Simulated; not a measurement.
Ta2NF2 MXene monolayer in a perpendicular field. The cell holds 5 atoms: 2 F, 2 Ta and 1 N. Its edges and angles: a = 3.281 Å, b = 3.281 Å, c = 22.662 Å, α = 90.0°, β = 90.0°, γ = 120.0°. Vacuum lies along c. The calculation used plane-wave DFT, PBE-D3(BJ), built-in PAW (and 3 further levels or steps), with cutoff 420 eV, 18×18×1 k-mesh, smearing width 0.02585 eV, 1 layers, stack Ta2NF2 MXene monolayer, PAW set soft 2 in one of its runs. The gap without field is none, the work function, upper face is 3.59 eV and the equivalent conductor thickness, atoms held is 5.31 Å. The equivalent conductor thickness, atoms relaxed is 5.74 Å. It took 11 runs, 3.3 min in all on 4 threads of Intel Xeon Platinum 8559C (Emerald Rapids), shared host (the runs of this entry). The induced dipole equals that of a perfect conductor 5.31 Å thick, while the outer atoms lie 4.66 Å apart. Letting the atoms follow the field adds 0.43 Å to the equivalent conductor thickness: the ionic part of the response. The program's warnings: xc potential rough in thin density. There is no gap over 0.03 eV, with or without the field. The first relaxation ran with spin and lost its moment, and the later runs have none; other magnetic states were not tried. Spin-orbit coupling is left out, which matters for the bands of elements this heavy. The MXene's terminations sit over the metal atoms of its far layer; the site over carbon or nitrogen, which some compounds prefer, was not run.

[Hosts, paths, dates, database ids (printed as entryN), source tags and the programs' standing remarks are cut or masked in the printed files.]

[Maps of the electrostatic potential energy from the program leave out the sawtooth potential of an applied field or a dipole correction, so their vacuum need not be flat; planar profiles and work functions include it.]
